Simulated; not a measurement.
## Ni(111) with 4 thermally displaced layers, 2x2: scattering by thermal displacements

Aim: the resistivity of Ni at 800 K from frozen thermal displacements between perfect leads.

Method: plane-wave DFT, PBE, PAW files, collinear spin; ballistic transport by layer matching (Landauer), zero bias; PAW set soft_1.

## Step 1: Set-up

The cell holds 40 atoms: 40 Ni. Its edges and angles: a = 4.984 Å, b = 4.984 Å, c = 20.397 Å, α = 93.5°, β = 86.5°, γ = 120.0°. It derives from Ni. Regions: lead, 24 atoms (24 Ni); scattering region, 16 atoms (16 Ni). The structure is stacked along c, and the current runs across the ab planes.

## Step 2: With 4 displaced layers

Each atom of 4 layers is moved at random, by amounts drawn from a normal law 0.0994 Å wide in each direction from the Debye model (450 K) at 800 K. The layers about the cell's end stay perfect and serve as the lead. Disorder leaves little or no symmetry, which makes such runs dear. Energies from -0.05 to 0.05 eV in steps of 0.05 eV are too few for the program's thermal sum, so it prints no conductance; for a metal the transmission near the Fermi level serves, at a fraction of the cost.

File input.yaml:

```yaml
crystal:
  lattice:
    - [4.9836885938, 0.0, 0.0]
    - [-2.4918442969, 4.3160009268, 0.0]
    - [1.2459221485, -0.7193334878, 20.3458234862]
  atoms:
    - { symbol: Ni, position: [0.9916666667, 0.0083333333, 0.05], spin: 1.0 }
    - { symbol: Ni, position: [0.9916666667, 0.5083333333, 0.05], spin: 1.0 }
    - { symbol: Ni, position: [0.4916666667, 0.0083333333, 0.05], spin: 1.0 }
    - { symbol: Ni, position: [0.4916666667, 0.5083333333, 0.05], spin: 1.0 }
    - { symbol: Ni, position: [0.1416666667, 0.3583333333, 0.15], spin: 1.0 }
    - { symbol: Ni, position: [0.1416666667, 0.8583333333, 0.15], spin: 1.0 }
    - { symbol: Ni, position: [0.6416666667, 0.3583333333, 0.15], spin: 1.0 }
    - { symbol: Ni, position: [0.6416666667, 0.8583333333, 0.15], spin: 1.0 }
    - { symbol: Ni, position: [0.2916666667, 0.2083333333, 0.25], spin: 1.0 }
    - { symbol: Ni, position: [0.2916666667, 0.7083333333, 0.25], spin: 1.0 }
    - { symbol: Ni, position: [0.7916666667, 0.2083333333, 0.25], spin: 1.0 }
    - { symbol: Ni, position: [0.7916666667, 0.7083333333, 0.25], spin: 1.0 }
    - { symbol: Ni, position: [0.9421316888, 0.055812257, 0.3531289135], spin: 1.0 }
    - { symbol: Ni, position: [0.9372959298, 0.5462905508, 0.3517666453], spin: 1.0 }
    - { symbol: Ni, position: [0.479155325, 0.0795729077, 0.3465617602], spin: 1.0 }
    - { symbol: Ni, position: [0.4092157382, 0.5440120918, 0.3502019064], spin: 1.0 }
    - { symbol: Ni, position: [0.0437870747, 0.4022797271, 0.4439128518], spin: 1.0 }
    - { symbol: Ni, position: [0.0710510465, 0.8955407211, 0.4484546521], spin: 1.0 }
    - { symbol: Ni, position: [0.6119869054, 0.4322392273, 0.4493720181], spin: 1.0 }
    - { symbol: Ni, position: [0.6109754443, 0.8932991879, 0.451717373], spin: 1.0 }
    - { symbol: Ni, position: [0.2613751305, 0.2598931504, 0.5463674851], spin: 1.0 }
    - { symbol: Ni, position: [0.2178317879, 0.7479705613, 0.5510758075], spin: 1.0 }
    - { symbol: Ni, position: [0.7192498839, 0.2533860697, 0.5492220742], spin: 1.0 }
    - { symbol: Ni, position: [0.7546368367, 0.7635666107, 0.5517362447], spin: 1.0 }
    - { symbol: Ni, position: [0.8764945675, 0.1059865263, 0.6538302696], spin: 1.0 }
    - { symbol: Ni, position: [0.9057225376, 0.5805680362, 0.6573965786], spin: 1.0 }
    - { symbol: Ni, position: [0.427293227, 0.126543382, 0.6512920511], spin: 1.0 }
    - { symbol: Ni, position: [0.4005991616, 0.6435098181, 0.6595772357], spin: 1.0 }
    - { symbol: Ni, position: [0.0416666667, 0.4583333333, 0.75], spin: 1.0 }
    - { symbol: Ni, position: [0.0416666667, 0.9583333333, 0.75], spin: 1.0 }
    - { symbol: Ni, position: [0.5416666667, 0.4583333333, 0.75], spin: 1.0 }
    - { symbol: Ni, position: [0.5416666667, 0.9583333333, 0.75], spin: 1.0 }
    - { symbol: Ni, position: [0.1916666667, 0.3083333333, 0.85], spin: 1.0 }
    - { symbol: Ni, position: [0.1916666667, 0.8083333333, 0.85], spin: 1.0 }
    - { symbol: Ni, position: [0.6916666667, 0.3083333333, 0.85], spin: 1.0 }
    - { symbol: Ni, position: [0.6916666667, 0.8083333333, 0.85], spin: 1.0 }
    - { symbol: Ni, position: [0.8416666667, 0.1583333333, 0.95], spin: 1.0 }
    - { symbol: Ni, position: [0.8416666667, 0.6583333333, 0.95], spin: 1.0 }
    - { symbol: Ni, position: [0.3416666667, 0.1583333333, 0.95], spin: 1.0 }
    - { symbol: Ni, position: [0.3416666667, 0.6583333333, 0.95], spin: 1.0 }
magnetization:
  spin_polarized: true
kpoints:
  mp_grid: { grid: [5, 5, 1] }
hamiltonian:
  xc: pbe
  pseudopotentials: { kind: paw, paw: { folder: soft_1 } }
scf:
  occupations: { method: fermi_dirac, width: 0.1 }
output:
  transmission:
    leads: [[0, 4]]
    kmesh: [10, 10]
    e_range: [-0.05, 0.05]
    de: 0.05
  write_potential: true
  write_density: true
  volumetric_format: npy
  elf: true
```

Run with:

```
$ dft run input.yaml --threads 4 --pin off --max-ram 15360MiB --backend cpu --events-out ev --progress --plain --runs-dir out
```

Numbers of over 12 decimals in the logs are rounded to 6 here.

The log of the run:

```text
Engine: dft, x86_64-unknown-linux-gnu
Pseudopotentials: kind: paw
Pseudopotential: Ni, paw, valence charge 18, recommended cutoff 420 eV (normal), soft_1/Ni.paw
Functional definition: PBE
  parameter kappa = 0.804
  parameter beta = 0.066725
  exchange = pbe_x(kappa = kappa, mu = beta*pi^2/3)
  correlation = pbe_c(beta = beta)
Crystal: 40 atoms, lattice volume = 437.631 Å³
Basis set: ecut = 420 eV, 8543 PW (Γ)
Bands: 456, of which v1, the nominal top of the filled ones, is band 360 counted from 1 (359 counted from 0)
Symmetry: 1 space group operations
Space group: P1 (ITA 1), of the structure as read, at distance tolerance 7.6e-5 Å
Magnetic group: BNS 1.1 (UNI 1), of the structure as read, at distance tolerance 7.6e-5 Å
k-points: 13 of 25 (time reversal used)
Non-local potential: Ni, projectors of the file, l = 0: 3, l = 1: 2, l = 2: 3, l = 3: 1
PAW form: soft (Blöchl's): semilocal exchange-correlation on the pseudo side does not see the compensation charge
PAW one-centre angular grid: Ni, 590 points (default); XC on 64 Gauss nodes
Initial density: superposition of atomic densities (chi_scale 0.1, normalization cell)
Starting moments: Σ|m| = 40 μB on 40 of 40 sites
Initial wavefunctions: pseudopotential atomic-orbital guess
Functional: x = pbe(κ = 0.804, μ = 0.219515), c = pbe(β = 0.066725)
iter 1 solved again at ethr=2.87e-3 eV; its pass at ethr=3.10e-3 eV (dr2=2.07e1 eV) is discarded
SCF iter   1: F=—  HF=-233559.478255 eV  |F-HF|=—  |Δ(HF+E_count)|=         —  Δρ=4.57e-2 (↑4.57e-2 ↓4.54e-2)  dr2=2.07e1  dr2_m=3.92e-1  M=32.682 μB ∫|m|=34.801 μB  β_m=0.30  ethr=2.87e-3  ⟨swp⟩=2.0  Hψ=55556  notcnv=0
Mixer restart at iter 1: flushing history
preconditioner: auto → Kerker (q_TF=auto, 2.964 Å⁻¹)  [metal: Δε(μ)=0.002 eV  Ē_g=8.754 eV  σ=0.100 eV  W_gap=0.00  n_scr=206 (ndim 8)  ℏωp=35.5 eV  f_vac=0.000  D(μ)=61.95/eV (n_scr^D=920)]
spin=Collinear: Kerker preconditioning applied to the charge; magnetization (m = ρ↑ − ρ↓) channel mixes plain (no charge-response kernel on spin).
SCF iter   2: F=—  HF=-233559.299375 eV  |F-HF|=—  |Δ(HF+E_count)|=   1.79e-1  Δρ=1.41e-2 (↑1.24e-2 ↓1.41e-2)  dr2=1.53e0  dr2_m=4.15e-1  M=31.086 μB ∫|m|=33.481 μB  β_m=0.32  ethr=2.87e-3  ⟨swp⟩=3.6  Hψ=18869  notcnv=0  defer=1
SCF iter   3: F=—  HF=-233570.047581 eV  |F-HF|=—  |Δ(HF+E_count)|=    1.07e1  Δρ=1.64e-2 (↑8.03e-3 ↓1.64e-2)  dr2=1.18e0  dr2_m=3.93e-1  M=30.030 μB ∫|m|=32.692 μB  β_m=0.66  ethr=2.12e-4  ⟨swp⟩=2.9  Hψ=19657  notcnv=0  defer=1516
SCF iter   4: F=—  HF=-233586.513377 eV  |F-HF|=—  |Δ(HF+E_count)|=    1.65e1  Δρ=2.54e-2 (↑9.33e-3 ↓2.54e-2)  dr2=3.43e0  dr2_m=3.25e-1  M=27.296 μB ∫|m|=30.534 μB  β_m=0.33  ethr=1.65e-4  ⟨swp⟩=2.8  Hψ=21350  notcnv=0  defer=1525
SCF iter   5: F=—  HF=-233586.376711 eV  |F-HF|=—  |Δ(HF+E_count)|=   1.37e-1  Δρ=1.06e-2 (↑5.58e-3 ↓1.06e-2)  dr2=6.10e-1  dr2_m=8.01e-2  M=27.796 μB ∫|m|=30.898 μB  β_m=0.51  ethr=1.65e-4  ⟨swp⟩=2.0  Hψ=22561  notcnv=0  defer=1567
SCF iter   6: F=—  HF=-233587.879734 eV  |F-HF|=—  |Δ(HF+E_count)|=    1.50e0  Δρ=3.29e-3 (↑3.29e-3 ↓3.25e-3)  dr2=5.36e-2  dr2_m=4.30e-3  M=26.280 μB ∫|m|=29.656 μB  β_m=0.75  ethr=8.47e-5  ⟨swp⟩=2.0  Hψ=21704  notcnv=0  defer=1584
SCF iter   7: F=—  HF=-233587.955828 eV  |F-HF|=—  |Δ(HF+E_count)|=   7.61e-2  Δρ=2.04e-3 (↑1.44e-3 ↓2.04e-3)  dr2=3.32e-2  dr2_m=3.72e-3  M=26.481 μB ∫|m|=29.860 μB  β_m=0.88  ethr=7.44e-6  ⟨swp⟩=2.0  Hψ=23422  notcnv=0  defer=1588
SCF iter   8: F=—  HF=-233587.956868 eV  |F-HF|=—  |Δ(HF+E_count)|=   1.04e-3  Δρ=2.43e-3 (↑1.05e-3 ↓2.43e-3)  dr2=3.86e-2  dr2_m=2.28e-3  M=26.446 μB ∫|m|=29.833 μB  β_m=0.65  ethr=4.62e-6  ⟨swp⟩=2.0  Hψ=20029  notcnv=0  defer=1590
[...]
SCF iter  14: F=—  HF=-233587.954285 eV  |F-HF|=—  |Δ(HF+E_count)|=   7.55e-5  Δρ=6.56e-5 (↑2.58e-5 ↓6.56e-5)  dr2=1.97e-5  dr2_m=2.82e-6  M=26.462 μB ∫|m|=29.844 μB  β_m=0.73  ethr=1.89e-8  ⟨swp⟩=2.2  Hψ=15702  notcnv=0  defer=1594
SCF iter  15: F=—  HF=-233587.954304 eV  |F-HF|=—  |Δ(HF+E_count)|=   1.93e-5  Δρ=3.55e-5 (↑1.27e-5 ↓3.55e-5)  dr2=8.28e-6  dr2_m=7.05e-7  M=26.464 μB ∫|m|=29.846 μB  β_m=0.64  ethr=2.74e-9  ⟨swp⟩=2.0  Hψ=20464  notcnv=0  defer=1594
SCF iter  16: F=—  HF=-233587.954304 eV  |F-HF|=—  |Δ(HF+E_count)|=   1.79e-7  Δρ=1.84e-5 (↑6.82e-6 ↓1.84e-5)  dr2=2.42e-6  dr2_m=2.11e-7  M=26.465 μB ∫|m|=29.847 μB  β_m=0.56  ethr=1.15e-9  ⟨swp⟩=2.0  Hψ=17097  notcnv=0  defer=1594
SCF iter  17: F=—  HF=-233587.954304 eV  |F-HF|=—  |Δ(HF+E_count)|=   1.31e-7  Δρ=6.60e-6 (↑2.30e-6 ↓6.60e-6)  dr2=6.08e-7  dr2_m=4.40e-8  M=26.465 μB ∫|m|=29.847 μB  β_m=0.70  ethr=3.36e-10  ⟨swp⟩=2.1  Hψ=20634  notcnv=0  defer=1594
SCF iter  18: F=—  HF=-233587.954304 eV  |F-HF|=—  |Δ(HF+E_count)|=   2.79e-8  Δρ=7.13e-6 (↑2.05e-6 ↓7.13e-6)  dr2=4.58e-7  dr2_m=3.84e-8  M=26.465 μB ∫|m|=29.847 μB  β_m=0.85  ethr=8.45e-11  ⟨swp⟩=2.2  Hψ=20098  notcnv=0  defer=1594
SCF iter  19: F=—  HF=-233587.954304 eV  |F-HF|=—  |Δ(HF+E_count)|=   4.83e-9  Δρ=4.60e-6 (↑1.61e-6 ↓4.60e-6)  dr2=2.30e-7  dr2_m=1.24e-8  M=26.465 μB ∫|m|=29.847 μB  β_m=0.78  ethr=6.37e-11  ⟨swp⟩=1.5  Hψ=11869  notcnv=0  defer=1594
SCF iter  20: F=—  HF=-233587.954304 eV  |F-HF|=—  |Δ(HF+E_count)|=   4.37e-9  Δρ=2.54e-6 (↑9.85e-7 ↓2.54e-6)  dr2=3.07e-8  dr2_m=4.64e-9  M=26.465 μB ∫|m|=29.847 μB  β_m=0.83  ethr=3.20e-11  ⟨swp⟩=2.0  Hψ=20551  notcnv=0  defer=1594
SCF iter  21: F=—  HF=-233587.954304 eV  |F-HF|=—  |Δ(HF+E_count)|=  9.90e-10  Δρ=1.80e-6 (↑5.28e-7 ↓1.80e-6)  dr2=2.02e-8  dr2_m=2.09e-9  M=26.465 μB ∫|m|=29.847 μB  β_m=0.91  ethr=4.27e-12  ⟨swp⟩=2.1  Hψ=15686  notcnv=0  defer=1594
SCF iter  22: F=—  HF=-233587.954304 eV  |F-HF|=—  |Δ(HF+E_count)|=   5.06e-9  Δρ=4.88e-6 (↑1.54e-6 ↓4.88e-6)  dr2=1.76e-7  dr2_m=1.19e-8  M=26.465 μB ∫|m|=29.847 μB  β_m=0.66  ethr=2.80e-12  ⟨swp⟩=2.0  Hψ=20766  notcnv=0  defer=1594
SCF iter  23: F=-233587.954304 eV  HF=-233587.954304 eV  |F-HF|=7.76e-8  |Δ(HF+E_count)|=   5.62e-9  Δρ=1.96e-6 (↑4.74e-7 ↓1.96e-6)  dr2=7.90e-8  dr2_m=2.37e-9  M=26.465 μB ∫|m|=29.847 μB  ethr=2.80e-12  ⟨swp⟩=8.1  Hψ=53624  notcnv=0
SCF 1 converged in 23 iterations: F = -233587.954304 eV  dr2 = 7.90e-8
  greatest PAW one-centre occupation: 1.001 electrons in one spin orbital (limit 2), on the Ni atom at site 20 (counted from 0), in its partial waves of l = 1
transmission: 279 of 2704 steps passed
transmission: 546 of 2704 steps passed
[...]
transmission: 2704 of 2704 steps passed
SCF converged after 23 iterations
Magnetization: 26.4651 μB (373.2326 up, 346.7674 down)
Absolute magnetization: 29.8856 μB (∫|ρ↑−ρ↓|, with the PAW one-centre terms)
Spin contamination: 0.2867 ħ² per cell (⟨S²⟩ above its minimum at these occupations)
Per-site moments (μB) at R_I (Å): [(0.700963, 1.027886), (0.700167, 1.027886), (0.704090, 1.027886), (0.700372, 1.027886), (0.699798, 1.027886), (0.702383, 1.027886), (0.701003, 1.027886), (0.700391, 1.027886), (0.701016, 1.016075), (0.701045, 1.012213), (0.698263, 0.967113), (0.688817, 1.027886), (0.694639, 0.968811), (0.696582, 0.922077), (0.701610, 0.951730), (0.698378, 0.971792), (0.710818, 0.918275), (0.696489,  [...]
Free energy (F): -233587.954304 eV
Harris-Foulkes:  -233587.954304 eV  (|F-HF|=7.76e-8)
Internal energy: -233585.836565 eV  (E = F + TS)
E sigma→0 (E₀):  -233586.895434 eV
Entropy (-TS):   -2.117740 eV (-52.943 meV/atom)
Fermi energy:    17.835346 eV
--- Per-component energies (eV) ---
  E_band       = -11629.559310
  E_kinetic    = 13571.153013
  E_local      = -110768.303353  (includes V_loc(G=0)·N_el)
  E_nonlocal   = -4696.745220
  E_hartree    = 60009.174966
  E_xc         = -4514.370461
  E_vxc        = -5824.649000  (∫ρ·V_xc dr)
  E_paw        = -66253.457511  (= ΣΔE_a)
  E_vpaw       = -23929.407225  (= ΣTr[D̂ρ^β])
  E_aug_tail   = 0.040240  (compensation charges beyond the density's cutoff)
  E_ewald      = -120933.328239
  E_smearing   = -2.117740  (= −TS)
  E_closure    = -0.000000  (closes the sum)
  Σ components = -233587.954304   (vs F -233587.954304, Δ=0.00e0)
--- Band table (eV; the first three rows and the last of 26) ---
  k-point 0 ↑: bands = [... 356 lower, 17.2647, 17.2681, 17.2710, 17.2820, 17.2904, 17.2932, 17.2969, 17.3004, ... 92 higher]
  k-point 1 ↑: bands = [... 356 lower, 17.1965, 17.2030, 17.2106, 17.2193, 17.2278, 17.2449, 17.2707, 17.2826, ... 92 higher]
  k-point 2 ↑: bands = [... 356 lower, 17.1842, 17.1951, 17.2051, 17.2141, 17.2269, 17.2372, 17.2448, 17.2490, ... 92 higher]
  k-point 12 ↓: bands = [... 356 lower, 17.9659, 18.0157, 18.0414, 18.0662, 18.0738, 18.0763, 18.0952, 18.1010, ... 92 higher]
--- Transmission ---
  basis      : 199 plane waves across, 26 finite elements along
  points     : 52, standing for a mesh of 10 x 10
  energies   : 3 from -0.050000 to 0.050000 eV about the Fermi level, 0.050000 eV apart; the leads are filled to 0.000000 eV, and channels, transmission and decay are at 0.000000 eV
  crystal 0  : Ni4, at the sites [0, 4], period 2.0346 Å, over 12.21 Å; its Hamiltonian steps by up to 5.9 meV
    offset         : up to 0.0000 Å between an atom of the period and one for which it stands
    channels       : 2.490000e0 up, 7.160000e0 down
    conductance    : none, the energies end too early or step too widely for 300 K: set another output.transmission.e_range or a lower de, or, where they end at an eighth of basis.ecutwfc, a higher one
  junction   : crystal 0 to crystal 0, 0.69 to 19.00 Å
    transmission   : 2.410632e0 up, 4.779052e0 down
    conductance    : none, the energies end too early or step too widely for 300 K: set another output.transmission.e_range or a lower de, or, where they end at an eighth of basis.ecutwfc, a higher one
```

Elapsed: 9.6 min, on 4 threads of Intel Xeon 6975P-C (Granite Rapids), shared host; peak memory 6.1 GiB; 35 min of CPU time.

Numbers from this step:

| Item | Value |
| --- | --- |
| free energy | -233587.9543 eV |
| energy at zero smearing | -233586.8954 eV |
| Fermi energy | 17.84 eV |
| magnetization | 26.47 μB |
| absolute magnetization | 29.89 μB |
| cell area | 21.51 Å² |
| transmission, spin up | 2.411 |
| transmission, spin down | 4.779 |
| open channels, spin up | 2.49 |
| open channels, spin down | 7.16 |
| step of the lead's potential | 5.9 meV |

Per spin. Transmission, zone mean against energy, zero at the Fermi level:

| energy (eV) | T up | T down |
| --- | --- | --- |
| -0.0500 | 2.42 | 4.38 |
| 0.0000 | 2.41 | 4.78 |
| 0.0500 | 2.41 | 4.69 |

Per spin. The open channels, zone mean by energy, zero at the Fermi level:

| energy (eV) | lead up | lead down |
| --- | --- | --- |
| -0.0500 | 2.49 | 6.46 |
| 0.0000 | 2.49 | 7.16 |
| 0.0500 | 2.49 | 7.06 |

Transmission over k1 and k2. At 0.0000 eV from the Fermi level, spin up.

Ten even steps from '_' (1.45) to '@' (2.97):
```
------@@------@@@@@@
@@----@@@@----@@@@@@
@@@@@@::@@..%%@@@@@@
----%%@@::--@@%%----
------__--##--__----
------%%@@--::@@%%--
@@@@@@@@%%..@@::@@@@
@@@@@@@@----@@@@----
--@@@@@@------@@----
----@@@@------@@@@--
```
Columns: k1 (b1) from -0.5 to 0.4; rows upwards: k2 (b2) from -0.5 to 0.4.

Open channels over k1 and k2. At 0.0000 eV from the Fermi level, spin up.

Values, 10 rows by 10 columns:
```
2.00 2.00 2.00 3.00 2.00 2.00 2.00 3.00 3.00 3.00
3.00 2.00 2.00 3.00 3.00 2.00 2.00 3.00 3.00 3.00
3.00 3.00 3.00 2.00 3.00 2.00 3.00 3.00 3.00 3.00
2.00 2.00 3.00 3.00 2.00 2.00 3.00 3.00 2.00 2.00
2.00 2.00 2.00 2.00 2.00 3.00 2.00 2.00 2.00 2.00
2.00 2.00 2.00 3.00 3.00 2.00 2.00 3.00 3.00 2.00
3.00 3.00 3.00 3.00 3.00 2.00 3.00 2.00 3.00 3.00
3.00 3.00 3.00 3.00 2.00 2.00 3.00 3.00 2.00 2.00
2.00 3.00 3.00 3.00 2.00 2.00 2.00 3.00 2.00 2.00
2.00 2.00 3.00 3.00 2.00 2.00 2.00 3.00 3.00 2.00
```
Columns: k1 (b1) from -0.5 to 0.4; rows upwards: k2 (b2) from -0.5 to 0.4.

Transmission over k1 and k2. At 0.0000 eV from the Fermi level, spin down.

Ten even steps from '0' (3.32) to '9' (6.16):
```
5554665494
7522236889
7521322562
5513662255
5530696035
5552266315
7265223125
7988632225
5494566455
5577565775
```
Columns: k1 (b1) from -0.5 to 0.4; rows upwards: k2 (b2) from -0.5 to 0.4.

Open channels over k1 and k2. At 0.0000 eV from the Fermi level, spin down.

Ten even steps from '0' (6.0) to '9' (10.0):
```
0025200090
7200002799
7502520570
0205555020
0002555200
0020555502
7075025205
7997200002
0090002520
0077000770
```
Columns: k1 (b1) from -0.5 to 0.4; rows upwards: k2 (b2) from -0.5 to 0.4.

Spin density in the ca plane at fractional y = 0.544, with atoms of Ni within 0.2 Å of it.

Values in units of 1e-1 e/Å³, 7 rows by 16 columns, each cell a mean:
```
-0.1 -0.1 -0.1 -0.1  2.3  9.0  0.0 -0.1 -0.1 -0.1  0.8  8.8  0.1  0.1 -0.1 -0.1
 0.0  0.2  0.1  0.3  0.1  0.5  0.2  0.6 -0.1 -0.1  0.1  1.9  0.0  0.1 -0.1  0.0
 0.0  0.0  0.0  0.2  0.0  0.0  0.4  1.5  0.0  0.0 -0.1 -0.1  0.6  2.9 -0.1 -0.1
-0.1 -0.1 -0.1 -0.1  1.8  5.4  0.0  0.0 -0.1 -0.1  0.0  0.7  0.3  1.3 -0.1 -0.1
 0.0  0.0  0.0  0.1  1.6  5.5  0.0 -0.1 -0.1 -0.1  0.3  2.8  0.0  0.0 -0.1  0.0
 0.0  0.2  0.2  0.3  0.0  0.0  0.2  0.3  0.0  0.0  0.0  0.2  0.2  0.9 -0.1 -0.1
-0.1 -0.1  0.0  0.0  0.6  2.0  0.2  0.5  0.0  0.0  0.0  0.4  0.6  3.2 -0.1 -0.1
```
Columns run along c (16.0 Å, from fractional 0.11 to 0.89 of the cell), rows up along a (5.0 Å). Atoms in or near the plane, at fractional coordinates: Ni at (0.35, 0.94), Ni at (0.35, 0.41), Ni at (0.66, 0.91).

Electrostatic potential energy in the ca plane at fractional y = 0.544, with atoms of Ni within 0.2 Å of it. With pseudopotentials it is smooth inside the atoms' cores, unlike the true potential.

Ten even steps from '0' (-6 eV) to '9' (20 eV), each cell a mean:
```
89999999999707942777799998997157147423799889
98778998779813613887899998997169238888999778
97436884237972137731269988898302058878998778
97325872016998888601038876899854686213899888
98657885237998889601027865799999982130489889
89889998778852148841158987899987882151389889
79999999999704514887789998999622475111699889
89889999889608933899999999998302058756999889
98657986468722414899999999998213048889998778
97325872126873247864699987899610167546998778
97436873026987788610179865799976784000699889
88778997458862247500058854699876872261389889
79999999889812414731379976898400263020489889
```
Columns run along c (16.0 Å, from fractional 0.11 to 0.89 of the cell; values clipped at the 3rd and 97th percentile), rows up along a (5.0 Å). Atoms in or near the plane, at fractional coordinates: Ni at (0.35, 0.94), Ni at (0.35, 0.41), Ni at (0.66, 0.91).

Valence density in the ca plane at fractional y = 0.544, with atoms of Ni within 0.2 Å of it. It is the smooth field of the valence electrons, not physical close to the nuclei.

Ten steps, logarithmic in the rise over the least value, from '0' (0 e/Å³) to '9' (45 e/Å³), each cell a mean:
```
00000000000038972001000000000378521121000000
00000000000026852001000000000489620000000000
00111001210002321012210000000256310000000000
00121002321000000135420001000011101232000000
00110001210000000136520011000000002564100000
00000000000013310013310000000000002675100000
00000000000037851000000000000123101343100000
00000000000148962000000000000256410111000000
00110001110026751000000000000256410000000000
00121002321002210011000000000134210111000000
00111001221000100123200011000001101453100000
00000000110012210134310011000001002675100000
00000000000026751123200000000134212564100000
```
Columns run along c (16.0 Å, from fractional 0.11 to 0.89 of the cell), rows up along a (5.0 Å). Atoms in or near the plane, at fractional coordinates: Ni at (0.35, 0.94), Ni at (0.35, 0.41), Ni at (0.66, 0.91).

Nearest the Fermi level spin up passes 2.41 of 2.49 channels of the lower lead and spin down 4.78 of 7.16.

(Continued in part 2 of 3.)

[Logs are printed without paths, hosts, clocks, repeated set-up lines and the standing remarks that a program may print on its own settings, such as how far it seeks lower states.]

[Hosts, paths, dates, database ids (printed as entryN), source tags and the programs' standing remarks are cut or masked in the printed files.]
